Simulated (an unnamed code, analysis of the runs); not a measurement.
# linear Ge chain: one bond drawn out, part 3 of 4

Aim: how does the conductance of a linear Ge chain fall as one bond is opened?

unnamed code; DFT PBEsol, plane waves, PAW; relaxation of a chain's period (the session's first sound run).

So far, conductance of the junction (G₀): step 4 (the open system, stretch of the bond -0.2 Å) 2.92; step 5 (stretch of the bond 0.3 Å) 2.81. Also conductance of the lead as this run defines it (G₀): step 3 (bands of the perfect wire) 3.00.

## Step 6: Landauer integrals

This step: Landauer integrals over the computed T(E), interpolated linearly between its energies (analysis of the runs above).

Conductance and thermopower are moments of T(E) over the thermal window; sliding the window along E stands for a gate that leaves T(E) rigid.

Numbers from this step:

```
conductance at 300 K, interpolated from T(E) : 2.812 G₀
thermopower at 300 K                         : 0.1919 μV/K
Lorenz number over L0                        : 0.9976
```

T(E) held rigid; rough near sharp steps of T(E). The conductance at 300 K by shift of the leads' level:

shift of the leads' level (eV), conductance at 300 K (G₀) and a bar from the least value:
```
     -1.6       0.92 
     -1.4       0.92 
     -1.2       0.94 
     -1.0       1.78 ##############
     -0.8       2.34 #######################
     -0.6       2.50 #########################
     -0.4       2.66 ############################
     -0.2       2.79 ##############################
      0.0       2.81 ##############################
      0.2       2.78 #############################
      0.4       2.73 #############################
      0.6       2.70 ############################
      0.8       2.69 ############################
      1.0       2.68 ############################
      1.2       2.67 ############################
      1.4       2.66 ############################
      1.6       2.66 ############################
```

T(E) held rigid; rough near sharp steps of T(E). Thermopower at 300 K against shift of the leads' level:

shift of the leads' level (eV), thermopower at 300 K (μV/K) and a bar from the least value:
```
    -1.65       -0.2 #############################
    -1.55       -0.1 #############################
    -1.40       -0.1 #############################
    -1.30       -0.4 #############################
    -1.20       -7.3 #######################
    -1.10      -32.5 
    -0.95      -13.4 #################
    -0.85       -6.5 ########################
    -0.75       -2.6 ###########################
    -0.65       -1.9 ############################
    -0.50       -2.5 ###########################
    -0.40       -2.3 ###########################
    -0.30       -1.7 ############################
    -0.15       -0.6 #############################
    -0.05        0.0 #############################
     0.05        0.4 ##############################
     0.15        0.6 ##############################
     0.30        0.6 ##############################
     0.40        0.5 ##############################
     0.50        0.4 ##############################
     0.65        0.2 ##############################
     0.75        0.1 ##############################
     0.85        0.1 ##############################
     0.95        0.1 ##############################
     1.10        0.2 ##############################
     1.20        0.2 ##############################
     1.30        0.2 ##############################
     1.40        0.1 ##############################
     1.55        0.0 #############################
     1.65       -0.1 #############################
```

The two levels move by half the bias each and T(E) is held rigid. Current from the zero-bias T(E) against bias:

| bias (V) | current from the zero-bias T(E) (μA) |
| --- | --- |
| 0.000 | 0 |
| 0.100 | 21.8 |
| 0.200 | 43.5 |
| 0.300 | 65.2 |
| 0.400 | 86.9 |
| 0.500 | 108 |
| 0.600 | 130 |
| 0.700 | 151 |
| 0.800 | 172 |
| 0.900 | 193 |
| 1.000 | 213 |
| 1.100 | 234 |
| 1.200 | 254 |
| 1.300 | 274 |
| 1.400 | 294 |
| 1.500 | 314 |
| 1.600 | 333 |
| 1.700 | 353 |
| 1.800 | 372 |
| 1.900 | 390 |
| 2.000 | 408 |

By hand, Mott's formula: S = −(π²k²T/3e) d ln T/dE, and π²k²T/3e = 7.33 μV/K × eV at 300 K. The computed T is 2.82 at -0.075 eV and 2.81 at +0.065 eV, so d ln T/dE ≈ -0.0254 per eV and S ≈ 0.186 μV/K, against 0.192 from the integrals.

The thermopower is 0.192 μV/K. The Lorenz ratio is 1.00, where the Wiedemann-Franz law gives 1. Moving the level by up to 0.1 eV either way gives -0.28 to 0.50 μV/K.

## Step 7: Transmission between the leads, stretch of the bond 0.7 Å

This step: DFT PBEsol, plane waves, PAW; transmission of a junction in a chain (unnamed code).

The bond is now opened by 0.7 Å, the other bonds kept.

The cell differs from the one that the last finished run ended in (c 30.614 → 31.014 Å).

The input, input.yaml:

```yaml
crystal:
  lattice:
    - [7.5, 0.0, 0.0]
    - [0.0, 7.5, 0.0]
    - [0.0, 0.0, 31.013724135]
  atoms:
    - { symbol: Ge, position: [0.5, 0.5, 0.0] }
    - { symbol: Ge, position: [0.5, 0.5, 0.075186873] }
    - { symbol: Ge, position: [0.5, 0.5, 0.150373746] }
    - { symbol: Ge, position: [0.5, 0.5, 0.225560619] }
    - { symbol: Ge, position: [0.5, 0.5, 0.300747491] }
    - { symbol: Ge, position: [0.5, 0.5, 0.375934364] }
    - { symbol: Ge, position: [0.5, 0.5, 0.47369189] }
    - { symbol: Ge, position: [0.5, 0.5, 0.548878763] }
    - { symbol: Ge, position: [0.5, 0.5, 0.624065636] }
    - { symbol: Ge, position: [0.5, 0.5, 0.699252509] }
    - { symbol: Ge, position: [0.5, 0.5, 0.774439381] }
    - { symbol: Ge, position: [0.5, 0.5, 0.849626254] }
    - { symbol: Ge, position: [0.5, 0.5, 0.924813127] }
kpoints:
  mp_grid: { grid: [1, 1, 4] }
scf:
  occupations: { method: fermi_dirac, width: 0.05 }
hamiltonian:
  xc: pbesol
output:
  transmission:
    e_range: [-2, 2]
    de: 0.035
    kmesh: [1, 1]
    reduced_basis: true
    leads: [[12, 0]]
  dos: { projected: true, e_range: [-4, 3] }
  write_potential: true
  write_density: true
  volumetric_format: npy
```

Launch:

```
> dft run input.yaml --threads 4 --pin off --max-ram 8192MiB --backend cpu --events-out ev --progress --plain --runs-dir out
```

Numbers of over 12 decimals in the logs are rounded to 6 here.

Log:

```text
[...]
Crystal: 13 atoms, lattice volume = 1744.522 Å³
Basis set: ecut = 420 eV, 34127 PW (Γ)
Bands: 110, of which v1, the nominal top of the filled ones, is band 91 counted from 1 (90 counted from 0)
Symmetry: 16 space group operations
[...]
k-points: 3 of 4
[...]
basis      : 497 plane waves across, 39 finite elements along
  points     : 1, standing for a mesh of 1 x 1
[...]
filled         : 22.0 meV under the level at which it is neutral
    channels       : 3.000000e0 a spin
[...]
junction   : crystal 0 to crystal 0, -1.86 to 26.82 Å
    transmission   : 2.052124e0 a spin
[...]
conductance    : 2.8163e14 S/m² at 300 K (2.8155e14 on every other energy)
[...]
resistance     : 1.1308e-3 Ω µm² beyond half of each lead's own
[key lines of the parts left out:]
SCF converged after 9 iterations
Free energy (F): -55272.467436 eV
Fermi energy:    -2.678512 eV
```

Elapsed: 40 s, on 4 threads of Arm Neoverse V1, shared host; peak memory 3 GiB.

The transmission, one spin by energy, zero at the Fermi level:

| energy (eV) | transmission, one spin |
| --- | --- |
| -2.00 | 0.604 |
| -1.90 | 0.613 |
| -1.79 | 0.621 |
| -1.69 | 0.628 |
| -1.58 | 0.634 |
| -1.48 | 0.640 |
| -1.37 | 0.645 |
| -1.23 | 0.652 |
| -1.12 | 0.839 |
| -1.02 | 0.822 |
| -0.92 | 1.00 |
| -0.81 | 1.17 |
| -0.70 | 1.25 |
| -0.60 | 1.31 |
| -0.49 | 1.44 |
| -0.39 | 1.63 |
| -0.28 | 1.83 |
| -0.18 | 1.99 |
| -0.07 | 2.06 |
| -0.04 | 2.06 |
| -0.01 | 2.05 |
| 0.07 | 2.02 |
| 0.17 | 1.94 |
| 0.28 | 1.86 |
| 0.38 | 1.80 |
| 0.48 | 1.76 |
| 0.59 | 1.74 |
| 0.69 | 1.73 |
| 0.80 | 1.73 |
| 0.91 | 1.73 |
| 1.01 | 1.72 |
| 1.11 | 1.71 |
| 1.22 | 1.70 |
| 1.36 | 1.69 |
| 1.47 | 1.69 |
| 1.57 | 1.69 |
| 1.68 | 1.71 |
| 1.78 | 1.73 |
| 1.89 | 1.75 |
| 1.99 | 1.79 |

The conductance is 2.04 G₀, with 3 channels a spin open in the lead. The conductance is 0.73 times that of the last run that gave one. The lead's Hamiltonian steps by 69.3 meV, which the program calls too much for a lead.

## Step 8: Transmission between the leads, stretch of the bond 1.2 Å

The bond is now opened by 1.2 Å, the other bonds kept.

The cell differs from the one that the last finished run ended in (c 31.014 → 31.514 Å).

input.yaml, the sections that differ from step 7:

```yaml
crystal:
  lattice:
    - [7.5, 0.0, 0.0]
    - [0.0, 7.5, 0.0]
    - [0.0, 0.0, 31.513724135]
  atoms:
    - { symbol: Ge, position: [0.5, 0.5, 0.0] }
    - { symbol: Ge, position: [0.5, 0.5, 0.07399395] }
    - { symbol: Ge, position: [0.5, 0.5, 0.1479879] }
    - { symbol: Ge, position: [0.5, 0.5, 0.221981851] }
    - { symbol: Ge, position: [0.5, 0.5, 0.295975801] }
    - { symbol: Ge, position: [0.5, 0.5, 0.369969751] }
    - { symbol: Ge, position: [0.5, 0.5, 0.482042349] }
    - { symbol: Ge, position: [0.5, 0.5, 0.556036299] }
    - { symbol: Ge, position: [0.5, 0.5, 0.630030249] }
    - { symbol: Ge, position: [0.5, 0.5, 0.704024199] }
    - { symbol: Ge, position: [0.5, 0.5, 0.778018149] }
    - { symbol: Ge, position: [0.5, 0.5, 0.8520121] }
    - { symbol: Ge, position: [0.5, 0.5, 0.92600605] }
# kpoints, scf, hamiltonian, output: as in step 7
```

Log:

```text
[...]
Crystal: 13 atoms, lattice volume = 1772.647 Å³
Basis set: ecut = 420 eV, 34633 PW (Γ)
Bands: 110, of which v1, the nominal top of the filled ones, is band 91 counted from 1 (90 counted from 0)
Symmetry: 16 space group operations
[...]
k-points: 3 of 4
[...]
points     : 1, standing for a mesh of 1 x 1
[...]
filled         : 51.7 meV under the level at which it is neutral
    channels       : 3.000000e0 a spin
[...]
junction   : crystal 0 to crystal 0, -1.86 to 27.32 Å
    transmission   : 9.665184e-1 a spin
[...]
conductance    : 1.3211e14 S/m² at 300 K (1.3204e14 on every other energy)
[...]
resistance     : 5.1494e-3 Ω µm² beyond half of each lead's own
[key lines of the parts left out:]
SCF converged after 9 iterations
Free energy (F): -55272.239910 eV
Fermi energy:    -2.697661 eV
```

Wall time 40 s (4 threads); peak memory 3 GiB.

The conductance is 0.959 G₀, with 3 channels a spin open in the lead. The conductance is 0.47 times that of the last run that gave one. The lead's Hamiltonian steps by 102.8 meV, which the program calls too much for a lead. The largest term of the program's error estimate is 6 %.

## Step 9: Transmission between the leads, stretch of the bond 1.8 Å

The bond is now opened by 1.8 Å, the other bonds kept.

The cell differs from the one that the last finished run ended in (c 31.514 → 32.114 Å).

The input, input.yaml:

```yaml
crystal:
  lattice:
    - [7.5, 0.0, 0.0]
    - [0.0, 7.5, 0.0]
    - [0.0, 0.0, 32.113724135]
  atoms:
    - { symbol: Ge, position: [0.5, 0.5, 0.0] }
    - { symbol: Ge, position: [0.5, 0.5, 0.072611477] }
    - { symbol: Ge, position: [0.5, 0.5, 0.145222954] }
    - { symbol: Ge, position: [0.5, 0.5, 0.21783443] }
    - { symbol: Ge, position: [0.5, 0.5, 0.290445907] }
    - { symbol: Ge, position: [0.5, 0.5, 0.363057384] }
    - { symbol: Ge, position: [0.5, 0.5, 0.491719663] }
    - { symbol: Ge, position: [0.5, 0.5, 0.564331139] }
    - { symbol: Ge, position: [0.5, 0.5, 0.636942616] }
    - { symbol: Ge, position: [0.5, 0.5, 0.709554093] }
    - { symbol: Ge, position: [0.5, 0.5, 0.78216557] }
    - { symbol: Ge, position: [0.5, 0.5, 0.854777046] }
    - { symbol: Ge, position: [0.5, 0.5, 0.927388523] }
kpoints:
  mp_grid: { grid: [1, 1, 4] }
scf:
  occupations: { method: fermi_dirac, width: 0.05 }
hamiltonian:
  xc: pbesol
output:
  transmission:
    e_range: [-2, 2]
    de: 0.035
    kmesh: [1, 1]
    reduced_basis: true
    leads: [[12, 0]]
  dos: { projected: true, e_range: [-4, 3] }
  write_potential: true
  write_density: true
  volumetric_format: npy
  elf: true
```

Log:

```text
[...]
Crystal: 13 atoms, lattice volume = 1806.397 Å³
Basis set: ecut = 420 eV, 35427 PW (Γ)
Bands: 110, of which v1, the nominal top of the filled ones, is band 91 counted from 1 (90 counted from 0)
Symmetry: 16 space group operations
[...]
k-points: 3 of 4
[...]
points     : 1, standing for a mesh of 1 x 1
[...]
filled         : 71.7 meV under the level at which it is neutral
    channels       : 3.000000e0 a spin
[...]
junction   : crystal 0 to crystal 0, -1.86 to 27.92 Å
    transmission   : 2.769087e-1 a spin
[...]
conductance    : 3.7850e13 S/m² at 300 K (3.7832e13 on every other energy)
[...]
resistance     : 2.4000e-2 Ω µm² beyond half of each lead's own
[key lines of the parts left out:]
SCF converged after 9 iterations
Free energy (F): -55272.129364 eV
Fermi energy:    -2.732049 eV
```

Run time: 41 s. Hardware: 4 threads; peak memory 3 GiB; 2.5 min of CPU time.

The conductance is 0.275 G₀, with 3 channels a spin open in the lead. The conductance is 0.29 times that of the last run that gave one. The lead's Hamiltonian steps by 115.0 meV, which the program calls too much for a lead. The largest term of the program's error estimate is 6 %.

## Step 10: Landauer integrals

This step: Landauer integrals over the computed T(E), interpolated linearly between its energies (analysis of the runs above).

Numbers from this step:

```yaml
conductance_at_300_k_interpolated_from_t_e: 0.2746 G₀
thermopower_at_300_k: -0.7189 μV/K
lorenz_number_over_l0: 0.9761
```

T(E) held rigid; rough near sharp steps of T(E). The conductance at 300 K by shift of the leads' level:

| shift of the leads' level (eV) | conductance at 300 K (G₀) |
| --- | --- |
| -1.65 | 0.0738 |
| -1.55 | 0.0767 |
| -1.45 | 0.0797 |
| -1.40 | 0.0812 |
| -1.30 | 0.0843 |
| -1.20 | 0.0876 |
| -1.10 | 0.0921 |
| -1.05 | 0.0958 |
| -0.95 | 0.104 |
| -0.85 | 0.115 |
| -0.75 | 0.126 |
| -0.65 | 0.134 |
| -0.60 | 0.138 |
| -0.50 | 0.148 |
| -0.40 | 0.166 |
| -0.30 | 0.194 |
| -0.20 | 0.230 |
| -0.15 | 0.247 |
| -0.05 | 0.271 |
| 0.05 | 0.274 |
| 0.15 | 0.263 |
| 0.20 | 0.257 |
| 0.30 | 0.248 |
| 0.40 | 0.243 |
| 0.50 | 0.243 |
| 0.60 | 0.247 |
| 0.65 | 0.249 |
| 0.75 | 0.255 |
| 0.85 | 0.261 |
| 0.95 | 0.267 |
| 1.05 | 0.273 |
| 1.10 | 0.275 |
| 1.20 | 0.280 |
| 1.30 | 0.285 |
| 1.40 | 0.290 |
| 1.45 | 0.293 |
| 1.55 | 0.301 |
| 1.65 | 0.310 |

T(E) held rigid; rough near sharp steps of T(E). The thermopower at 300 K by shift of the leads' level:

shift of the leads' level (eV), thermopower at 300 K (μV/K) and a bar from the least value:
```
     -1.6       -2.8 ##################
     -1.4       -2.7 ##################
     -1.2       -3.0 #################
     -1.0       -5.7 ############
     -0.8       -6.7 ##########
     -0.6       -4.5 ##############
     -0.4       -9.9 ###
     -0.2      -11.5 
      0.0       -0.7 ######################
      0.2        3.2 ##############################
      0.4        0.7 #########################
      0.6       -1.3 #####################
      0.8       -1.8 ####################
      1.0       -1.5 ####################
      1.2       -1.2 #####################
      1.4       -1.5 ####################
      1.6       -2.2 ###################
```

The two levels move by half the bias each and T(E) is held rigid. Table of current from the zero-bias T(E) by bias:

| bias (V) | current from the zero-bias T(E) (μA) |
| --- | --- |
| 0.000 | 0 |
| 0.100 | 2.12 |
| 0.200 | 4.21 |
| 0.300 | 6.23 |
| 0.400 | 8.16 |
| 0.500 | 10.0 |
| 0.600 | 11.8 |
| 0.700 | 13.4 |
| 0.800 | 15.0 |
| 0.900 | 16.6 |
| 1.000 | 18.1 |
| 1.100 | 19.6 |
| 1.200 | 21.1 |
| 1.300 | 22.6 |
| 1.400 | 24.1 |
| 1.500 | 25.6 |
| 1.600 | 27.1 |
| 1.700 | 28.5 |
| 1.800 | 30.0 |
| 1.900 | 31.4 |
| 2.000 | 32.9 |

The thermopower is -0.719 μV/K. The Lorenz ratio is 0.98, where the Wiedemann-Franz law gives 1. Moving the level by up to 0.1 eV either way gives -6.6 to 2.7 μV/K.

## Step 11: Transmission between the leads, stretch of the bond 2.5 Å

This step: DFT PBEsol, plane waves, PAW; transmission of a junction in a chain (unnamed code).

The bond is now opened by 2.5 Å, the other bonds kept.

The cell differs from the one that the last finished run ended in (c 32.114 → 32.814 Å).

The input, input.yaml:

```yaml
crystal:
  lattice:
    - [7.5, 0.0, 0.0]
    - [0.0, 7.5, 0.0]
    - [0.0, 0.0, 32.813724135]
  atoms:
    - { symbol: Ge, position: [0.5, 0.5, 0.0] }
    - { symbol: Ge, position: [0.5, 0.5, 0.07106249] }
    - { symbol: Ge, position: [0.5, 0.5, 0.142124979] }
    - { symbol: Ge, position: [0.5, 0.5, 0.213187469] }
    - { symbol: Ge, position: [0.5, 0.5, 0.284249959] }
    - { symbol: Ge, position: [0.5, 0.5, 0.355312449] }
    - { symbol: Ge, position: [0.5, 0.5, 0.502562572] }
    - { symbol: Ge, position: [0.5, 0.5, 0.573625062] }
    - { symbol: Ge, position: [0.5, 0.5, 0.644687551] }
    - { symbol: Ge, position: [0.5, 0.5, 0.715750041] }
    - { symbol: Ge, position: [0.5, 0.5, 0.786812531] }
    - { symbol: Ge, position: [0.5, 0.5, 0.857875021] }
    - { symbol: Ge, position: [0.5, 0.5, 0.92893751] }
kpoints:
  mp_grid: { grid: [1, 1, 4] }
scf:
  occupations: { method: fermi_dirac, width: 0.05 }
hamiltonian:
  xc: pbesol
output:
  transmission:
    e_range: [-2, 2]
    de: 0.035
    kmesh: [1, 1]
    reduced_basis: true
    leads: [[12, 0]]
  dos: { projected: true, e_range: [-4, 3] }
  write_potential: true
  write_density: true
  volumetric_format: npy
```

Log:

```text
[...]
Crystal: 13 atoms, lattice volume = 1845.772 Å³
Basis set: ecut = 420 eV, 36125 PW (Γ)
Bands: 110, of which v1, the nominal top of the filled ones, is band 91 counted from 1 (90 counted from 0)
Symmetry: 16 space group operations
[...]
k-points: 3 of 4
[...]
points     : 1, standing for a mesh of 1 x 1
[...]
filled         : 75.6 meV under the level at which it is neutral
    channels       : 3.000000e0 a spin
[...]
junction   : crystal 0 to crystal 0, -1.86 to 28.62 Å
    transmission   : 5.456317e-2 a spin
[...]
conductance    : 7.4790e12 S/m² at 300 K (7.4772e12 on every other energy)
[...]
resistance     : 1.3129e-1 Ω µm² beyond half of each lead's own
[key lines of the parts left out:]
SCF converged after 9 iterations
Free energy (F): -55272.084975 eV
Fermi energy:    -2.765768 eV
```

The job ended after 43 s (4 threads; peak memory 3.1 GiB; 2.5 min of CPU time).

Table of transmission, one spin by energy, zero at the Fermi level:

| energy (eV) | transmission, one spin |
| --- | --- |
| -2.00 | 0.0104 |
| -1.90 | 0.0111 |
| -1.79 | 0.0118 |
| -1.69 | 0.0126 |
| -1.58 | 0.0133 |
| -1.48 | 0.0141 |
| -1.37 | 0.0150 |
| -1.23 | 0.0162 |
| -1.12 | 0.0172 |
| -1.02 | 0.0187 |
| -0.92 | 0.0205 |
| -0.81 | 0.0231 |
| -0.70 | 0.0252 |
| -0.60 | 0.0270 |
| -0.49 | 0.0294 |
| -0.39 | 0.0330 |
| -0.28 | 0.0386 |
| -0.18 | 0.0459 |
| -0.07 | 0.0524 |
| -0.01 | 0.0546 |
| 0.07 | 0.0551 |
| 0.17 | 0.0546 |
| 0.28 | 0.0543 |
| 0.38 | 0.0549 |
| 0.48 | 0.0565 |
| 0.59 | 0.0588 |
| 0.69 | 0.0617 |
| 0.80 | 0.0648 |
| 0.91 | 0.0681 |
| 1.01 | 0.0714 |
| 1.11 | 0.0747 |
| 1.22 | 0.0782 |
| 1.36 | 0.0832 |
| 1.47 | 0.0875 |
| 1.57 | 0.0925 |
| 1.68 | 0.0982 |
| 1.78 | 0.105 |
| 1.89 | 0.112 |
| 1.99 | 0.121 |

The conductance is 0.0543 G₀, with 3 channels a spin open in the lead. The conductance is 0.20 times that of the last run that gave one. The lead's Hamiltonian steps by 117.4 meV, which the program calls too much for a lead. The largest term of the program's error estimate is 8 %.

## Step 12: Transmission between the leads, stretch of the bond 3.3 Å

The bond is now opened by 3.3 Å, the other bonds kept.

The cell differs from the one that the last finished run ended in (c 32.814 → 33.614 Å).

input.yaml, the sections that differ from step 11:

```yaml
crystal:
  lattice:
    - [7.5, 0.0, 0.0]
    - [0.0, 7.5, 0.0]
    - [0.0, 0.0, 33.613724135]
  atoms:
    - { symbol: Ge, position: [0.5, 0.5, 0.0] }
    - { symbol: Ge, position: [0.5, 0.5, 0.069371216] }
    - { symbol: Ge, position: [0.5, 0.5, 0.138742433] }
    - { symbol: Ge, position: [0.5, 0.5, 0.208113649] }
    - { symbol: Ge, position: [0.5, 0.5, 0.277484866] }
    - { symbol: Ge, position: [0.5, 0.5, 0.346856082] }
    - { symbol: Ge, position: [0.5, 0.5, 0.514401485] }
    - { symbol: Ge, position: [0.5, 0.5, 0.583772701] }
    - { symbol: Ge, position: [0.5, 0.5, 0.653143918] }
    - { symbol: Ge, position: [0.5, 0.5, 0.722515134] }
    - { symbol: Ge, position: [0.5, 0.5, 0.791886351] }
    - { symbol: Ge, position: [0.5, 0.5, 0.861257567] }
    - { symbol: Ge, position: [0.5, 0.5, 0.930628784] }
# kpoints, scf, hamiltonian, output: as in step 11
```

Log:

```text
[...]
Crystal: 13 atoms, lattice volume = 1890.772 Å³
Basis set: ecut = 420 eV, 37025 PW (Γ)
Bands: 110, of which v1, the nominal top of the filled ones, is band 91 counted from 1 (90 counted from 0)
Symmetry: 16 space group operations
[...]
k-points: 3 of 4
[...]
points     : 1, standing for a mesh of 1 x 1
[...]
filled         : 76.5 meV under the level at which it is neutral
    channels       : 3.000000e0 a spin
[...]
junction   : crystal 0 to crystal 0, -1.86 to 29.42 Å
    transmission   : 8.253094e-3 a spin
[...]
conductance    : 1.1350e12 S/m² at 300 K (1.1351e12 on every other energy)
[...]
resistance     : 8.7865e-1 Ω µm² beyond half of each lead's own
[key lines of the parts left out:]
SCF converged after 9 iterations
Free energy (F): -55272.071172 eV
Fermi energy:    -2.803182 eV
```

The job ended after 43 s (4 threads; peak memory 3.2 GiB).

The conductance is 0.00824 G₀, with 3 channels a spin open in the lead. The conductance is 0.15 times that of the last run that gave one. The lead's Hamiltonian steps by 117.8 meV, which the program calls too much for a lead. The largest term of the program's error estimate is 14 %.

(Part 3 of 4 ends here.)

[Logs are printed without paths, hosts, clocks, repeated set-up lines and the standing remarks that a program may print on its own settings, such as how far it seeks lower states.]

[Hosts, paths, dates, database ids (printed as entryN), source tags and the programs' standing remarks are cut or masked in the printed files.]
